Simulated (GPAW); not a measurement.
# Screening of a field by Bi2Te2S quintuple layer monolayer, part 2 of 2

How does Bi2Te2S quintuple layer monolayer screen a perpendicular field?

GPAW 26.7.0; GPAW, PAW setups; layer in a repeated cell with vacuum, relaxation of atoms and in-plane cell (the session's first sound run).

So far. Step 8 (Field on): The dipole is now 0.0826 e Å, against -2.5e-4 in the run without a field.

## Step 9: Field on

Level of this step: GPAW, PAW setups; slab in vacuum (GPAW).

The input, run.py:

```python
import json
import numpy as np
from ase import Atoms
from gpaw import GPAW, PW
from gpaw.external import ConstantElectricField

slab = Atoms(
    ['Te', 'Bi', 'S', 'Bi', 'Te'],
    positions=[
        [-0.00000, 2.47366, 7.00000],
        [2.14225, 1.23683, 8.78533],
        [0.00000, 0.00000, 10.54106],
        [-0.00000, 2.47366, 12.29678],
        [2.14225, 1.23683, 14.08211]],
    cell=[[4.2845, -0.0, 0.0], [-2.14225, 3.71048, 0.0], [0.0, 0.0, 21.0821]],
    pbc=[True, True, False])

slab.calc = GPAW(mode=PW(400), xc='PBE', kpts={'size': (9, 9, 1), 'gamma': True},
                 occupations={'name': 'fermi-dirac', 'width': 0.05}, nbands='160%',
                 convergence={'density': 1e-05}, maxiter=200,
                 poissonsolver={'dipolelayer': 'xy'},
                 external=ConstantElectricField(0.2, [0, 0, 1]),
                 symmetry={'tolerance': 1e-3}, txt='slab.txt')
result = {}
energy = slab.get_potential_energy()
fermi = slab.calc.get_fermi_level()
v = slab.calc.get_electrostatic_potential().mean((0, 1)) - fermi
n = slab.calc.get_pseudo_density().mean((0, 1))
L = slab.cell[2, 2]
z = np.arange(len(v)) * L / len(v)
low, high = slab.positions[:, 2].min(), slab.positions[:, 2].max()
below, above = np.interp([low - 4.8, high + 4.8], z, v)
slopes = [np.interp(x, z, np.gradient(v, z)) for x in (low - 4.8, high + 4.8)]
eps = np.array([[slab.calc.get_eigenvalues(k, s) for k in range(len(slab.calc.get_ibz_k_points()))]
                for s in range(slab.calc.get_number_of_spins())]) - fermi
top, bottom = eps[eps < 0].max(), eps[eps > 0].min()
dipole = slab.get_dipole_moment()[2]
print(f'energy {energy:.4f} eV, Fermi level {fermi:.4f} eV, dipole {dipole:.5f} e A')
print(f'potential 4.8 A off the faces, from the Fermi level: lower {below:.4f} eV, upper {above:.4f} eV')
print(f'slope of the potential there: lower {slopes[0]:.5f}, upper {slopes[1]:.5f} eV/A')
print(f'nearest levels on the mesh: {top:.4f} and {bottom:.4f} eV')
print('magnetic moment', round(slab.get_magnetic_moment(), 3))
result.update(energy=energy, fermi=fermi, dipole=dipole, below=below, above=above, slopes=slopes, edges=[top, bottom],
              z=z.tolist(), v=v.tolist(), n=n.tolist(), positions=slab.positions.tolist(),
              forces=slab.get_forces(apply_constraint=False).tolist(), moments=slab.get_magnetic_moments().tolist())
json.dump(result, open('result.json', 'w'))
```

Command:

```sh
> OMP_NUM_THREADS=1 OPENBLAS_NUM_THREADS=1 python run.py
```

The program printed:

```text
energy -21.1761 eV, Fermi level 0.0150 eV, dipole 0.16529 e A
potential 4.8 A off the faces, from the Fermi level: lower 5.9126 eV, upper 4.0313 eV
slope of the potential there: lower -0.00023, upper 0.00007 eV/A
nearest levels on the mesh: -0.5656 and 0.4150 eV
magnetic moment 0.0
```

Elapsed: 1.9 min, on 1 thread of Intel Xeon Platinum 8488C (Sapphire Rapids), shared host; peak memory 0.45 GiB.

Electrostatic potential energy of an electron (without an applied field's), less the Fermi level, planar mean against z:

| z (Å) | electrostatic potential energy of an electron (without an applied field's), less the Fermi level, planar mean (eV) |
| --- | --- |
| 0.0 | 4.97 |
| 0.5 | 5.91 |
| 1.0 | 5.91 |
| 1.5 | 5.91 |
| 2.0 | 5.91 |
| 2.5 | 5.91 |
| 3.0 | 5.91 |
| 3.5 | 5.91 |
| 4.0 | 5.90 |
| 4.5 | 5.86 |
| 5.0 | 5.73 |
| 5.5 | 5.18 |
| 6.0 | 3.09 |
| 6.5 | -3.79 |
| 7.0 | -12.0 |
| 7.5 | -5.62 |
| 8.0 | -3.09 |
| 8.5 | -10.4 |
| 9.0 | -11.4 |
| 9.5 | -2.67 |
| 10.0 | -1.66 |
| 10.5 | -8.59 |
| 11.0 | -2.75 |
| 11.5 | -2.14 |
| 12.0 | -10.5 |
| 12.5 | -12.4 |
| 13.0 | -4.66 |
| 13.5 | -5.62 |
| 14.0 | -13.2 |
| 14.5 | -7.05 |
| 15.0 | 0.714 |
| 15.5 | 3.21 |
| 16.0 | 3.83 |
| 16.5 | 3.98 |
| 17.0 | 4.02 |
| 17.5 | 4.03 |
| 18.0 | 4.03 |
| 18.5 | 4.03 |
| 19.0 | 4.03 |
| 19.5 | 4.03 |
| 20.0 | 4.03 |
| 20.5 | 4.03 |

The dipole is now 0.165 e Å, against -2.5e-4 in the run without a field.

## Step 10: In a field

Changes to run.py since step 9:

```diff
@@ -21,3 +21,3 @@
                  poissonsolver={'dipolelayer': 'xy'},
-                 external=ConstantElectricField(0.2, [0, 0, 1]),
+                 external=ConstantElectricField(0.3, [0, 0, 1]),
                  symmetry={'tolerance': 1e-3}, txt='slab.txt')
```

The program printed:

```text
energy -21.1968 eV, Fermi level 0.0133 eV, dipole 0.24800 e A
potential 4.8 A off the faces, from the Fermi level: lower 6.3871 eV, upper 3.5645 eV
slope of the potential there: lower -0.00031, upper 0.00005 eV/A
nearest levels on the mesh: -0.5650 and 0.4144 eV
magnetic moment 0.0
```

The job ended after 1.9 min (1 thread; peak memory 0.45 GiB).

Table of electrostatic potential energy of an electron (without an applied field's), less the Fermi level, planar mean by z:

z (Å), electrostatic potential energy of an electron (without an applied field's), less the Fermi level, planar mean (eV) and a bar from the least value:
```
      0.0        5.0 ############################
      0.5        6.4 ##############################
      1.0        6.4 ##############################
      1.5        6.4 ##############################
      2.0        6.4 ##############################
      2.5        6.4 ##############################
      3.0        6.4 ##############################
      3.5        6.4 ##############################
      4.0        6.4 ##############################
      4.5        6.3 ##############################
      5.0        6.2 ##############################
      5.5        5.6 #############################
      6.0        3.5 ##########################
      6.5       -3.4 ###############
      7.0      -11.7 ###
      7.5       -5.3 ############
      8.0       -2.8 ################
      8.5      -10.2 #####
      9.0      -11.2 ###
      9.5       -2.6 ################
     10.0       -1.6 ##################
     10.5       -8.6 #######
     11.0       -2.8 ################
     11.5       -2.2 #################
     12.0      -10.7 ####
     12.5      -12.6 #
     13.0       -4.9 #############
     13.5       -5.9 ###########
     14.0      -13.5 
     14.5       -7.4 #########
     15.0        0.3 #####################
     15.5        2.8 #########################
     16.0        3.4 #########################
     16.5        3.5 ##########################
     17.0        3.6 ##########################
     17.5        3.6 ##########################
     18.0        3.6 ##########################
     18.5        3.6 ##########################
     19.0        3.6 ##########################
     19.5        3.6 ##########################
     20.0        3.6 ##########################
     20.5        3.6 ##########################
```

The dipole is now 0.248 e Å, against -2.5e-4 in the run without a field.

## Step 11: The series

The members are put on one axis.

This step: induced dipole against applied field (GPAW 26.7.0).

Table of dipole along the normal by field:

| field (V/Å) | dipole along the normal (e·Å) |
| --- | --- |
| -0.200 | -0.165 |
| -0.100 | -0.0826 |
| -0.050 | -0.0413 |
| 0.000 | -2.5e-4 |
| 0.050 | 0.0413 |
| 0.100 | 0.0826 |
| 0.200 | 0.165 |
| 0.300 | 0.248 |

## Step 12: A changed run

One more run, with changed settings.

This step: GPAW, PAW setups; slab in vacuum (GPAW 26.7.0).

Changes to run.py since step 10:

```diff
@@ -3,4 +3,3 @@
 from ase import Atoms
-from gpaw import GPAW, PW
-from gpaw.external import ConstantElectricField
+from gpaw import GPAW
 
@@ -17,7 +16,6 @@
 
-slab.calc = GPAW(mode=PW(400), xc='PBE', kpts={'size': (9, 9, 1), 'gamma': True},
+slab.calc = GPAW(mode='fd', h=0.4, xc='PBE', kpts={'size': (9, 9, 1), 'gamma': True},
                  occupations={'name': 'fermi-dirac', 'width': 0.05}, nbands='160%',
-                 convergence={'density': 1e-05}, maxiter=200,
+                 convergence={'density': 1e-05}, maxiter=100,
                  poissonsolver={'dipolelayer': 'xy'},
-                 external=ConstantElectricField(0.3, [0, 0, 1]),
                  symmetry={'tolerance': 1e-3}, txt='slab.txt')
```

The program printed:

```text
energy -14.4526 eV, Fermi level -4.9263 eV, dipole 0.00034 e A
potential 4.8 A off the faces, from the Fermi level: lower 4.9275 eV, upper 4.9249 eV
slope of the potential there: lower -0.00021, upper 0.00021 eV/A
nearest levels on the mesh: -0.5304 and 0.4262 eV
magnetic moment 0.0
```

It took 20 s on 1 thread; peak memory 0.16 GiB.

The run finished. A setting was moved off its sound value on purpose, so it serves as a test and not as the result.

The fault put into the input: a grid far too coarse (mode = "fd" and h = 0.4).

Side by side:

| quantity | this run | sound run | difference |
| --- | --- | --- | --- |
| upper work function (eV) | 4.9249 | 4.9676 | -0.0427 |
| lower work function (eV) | 4.9275 | 4.9702 | -0.0427 |
| upper ionisation energy (eV) | 5.4553 | 5.5337 | -0.0784 |

One result that differs is the upper ionisation energy, 5.46 eV against 5.53 eV.

## Step 13: Summary of results

```yaml
work_function_both_faces_fermi_level_placed_in_the_gap_by_the_smearing: 4.97 eV
ionisation_energy_from_the_upper_face_highest_filled_level_on_the_mesh: 5.53 eV
electron_affinity_from_the_upper_face_lowest_empty_kohn_sham_level_on_the_mesh: 4.55 eV
dipole_along_the_normal: -2.5e-4 e Å, near the numerical noise
induced_dipole_per_field: 0.827 e Å per V/Å
out_of_plane_polarisability_per_area_alpha_eps_0_a: 9.41 Å
```

What this shows: The field induces 0.827 e Å per V/Å, a polarisable thickness α/(ε0 A) of 9.41 Å beside 7.08 Å between the outermost nuclei. A perfect conductor would give the distance between its two image planes; a dielectric of thickness t gives t(1 - 1/ε). The levels nearest the Fermi level on the mesh lie 0.981 eV apart, so the slab is gapped there: the smearing puts the Fermi level inside the gap, and from either face the ionisation energy is the work function plus 0.57 eV. Both are Kohn-Sham levels on the mesh, and semilocal gaps are too small, so the affinity tends to come out too large and the ionisation energy too small. The induced dipole is linear in the field over this range. With elements this heavy, spin-orbit coupling can move band edges by tenths of an eV. The small printed dipole stands for a step of 2.8 meV from the lower to the upper face, and the probes find -2.6 meV; values this small are near the numerical noise of both. The layer's cell and atoms come from the relaxation; spin-orbit coupling and temperature are left out.

[Logs are printed without paths, hosts, clocks, repeated set-up lines and the standing remarks that a program may print on its own settings, such as how far it seeks lower states.]

[Hosts, paths, dates, database ids (printed as entryN), source tags and the programs' standing remarks are cut or masked in the printed files.]
